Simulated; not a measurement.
Records of electronic-structure calculations.

### LuBeSi2, from a guessed structure to a relaxed one

The structure is orthorhombic, space group Cmcm (No. 63). The conventional cell has a = 3.777 Å, b = 15.811 Å, c = 4.016 Å, α = 90.00°, β = 90.00°, γ = 90.00°. Lu has 10 Si at 2.92 to 3.09 Å and 4 Be at 2.97 Å nearest. Nearest to Si lie 4 Be at 2.26 to 2.32 Å and 4 Si at 2.76 Å and 4 Lu at 2.96 to 3.09 Å. Nearest to Si lie 1 Be at 2.17 Å and 2 Si at 2.33 Å and 6 Lu at 2.92 to 2.95 Å. Be has 5 Si at 2.17 to 2.32 Å and 4 Lu at 2.97 Å nearest. Farther neighbours are not listed.

```xyz
8
Lattice="1.8886 -7.9054 0.0000 1.8886 7.9054 0.0000 0.0000 0.0000 4.0165" Properties=species:S:1:pos:R:3 pbc="T T T"
Lu    1.8886    6.2656    3.0123
Lu    1.8886   -6.2656    1.0041
Si    1.8886    3.9168    1.0041
Si    1.8886   -3.9168    3.0123
Si    1.8886    0.5878    3.0123
Si    1.8886   -0.5878    1.0041
Be    1.8886   -2.7531    1.0041
Be    1.8886    2.7531    3.0123
```

| Property | Result |
| --- | --- |
| method | DFT, PBEsol, plane-wave PAW, files of the set soft_1, scalar-relativistic, no spin, cell and ions relaxed at zero pressure; PAW set soft_1 (and 1 further level or step) |
| program | unnamed code |
| settings of one run | cutoff 420 eV, 7×7×7 k-mesh, Fermi-Dirac occupations, smearing width 0.05 eV, PAW set soft 1 |
| cost | 2 runs, 31 s in all on 4 threads of INTEL XEON PLATINUM 8581C at 2.30GHz (Emerald Rapids), shared host (the runs of this entry) |
| notes | Bands cross the Fermi level, so it is a metal or semimetal at this level. Spin-orbit coupling is left out, which can matter for elements this heavy. |
| space group, relaxed | Cmcm |
| conventional cell | a = 3.777, b = 15.811, c = 4.016 Å; α = 90.0°, β = 90.0°, γ = 90.0° |
| volume per atom | 14.99 Å³ (guess 14.77) |

LuBeSi2 relaxes to Cmcm with a = 3.777, b = 15.811 and c = 4.016 Å. The guessed volume was near the relaxed one.

## A hypothetical structure for Cd2Mo

Symmetry: Fd-3m, No. 227, cubic system. The conventional cell has a = 7.599 Å, b = 7.599 Å, c = 7.599 Å, α = 90.00°, β = 90.00°, γ = 90.00°. Nearest to Cd lie 6 Cd at 2.69 Å and 6 Mo at 3.15 Å. Mo has 12 Cd at 3.15 Å and 4 Mo at 3.29 Å nearest. Farther neighbours are not listed.

| Property | Result |
| --- | --- |
| method | DFT, r2SCAN, plane-wave PAW, files of the set soft_1, scalar-relativistic, no spin, cell and ions relaxed at zero pressure; PAW set soft_1 (and 1 further level or step) |
| program | unnamed code |
| settings of one run | cutoff 500 eV, 6×6×6 k-mesh, Fermi-Dirac occupations, smearing width 0.05 eV, PAW set soft 1 |
| cost | 2 runs, 19 s in all on 4 threads of INTEL XEON PLATINUM 8581C at 2.30GHz (Emerald Rapids), shared host (the runs of this entry) |
| notes | Bands cross the Fermi level, so it is a metal or semimetal at this level. The runs have no spin, and magnetism wasn’t tested. |
| space group, relaxed | Fd-3m |
| conventional cell | a = 7.599, b = 7.599, c = 7.599 Å; α = 90.0°, β = 90.0°, γ = 90.0° |
| volume per atom | 18.28 Å³ (guess 22.03) |

Cd2Mo relaxes to Fd-3m with a = 7.599, b = 7.599 and c = 7.599 Å. The guessed volume was 20 % too large.

[Logs are printed without paths, hosts, clocks, repeated set-up lines and the standing remarks that a program may print on its own settings, such as how far it seeks lower states.]

[Hosts, paths, dates, database ids (printed as entryN), source tags and the programs' standing remarks are cut or masked in the printed files.]
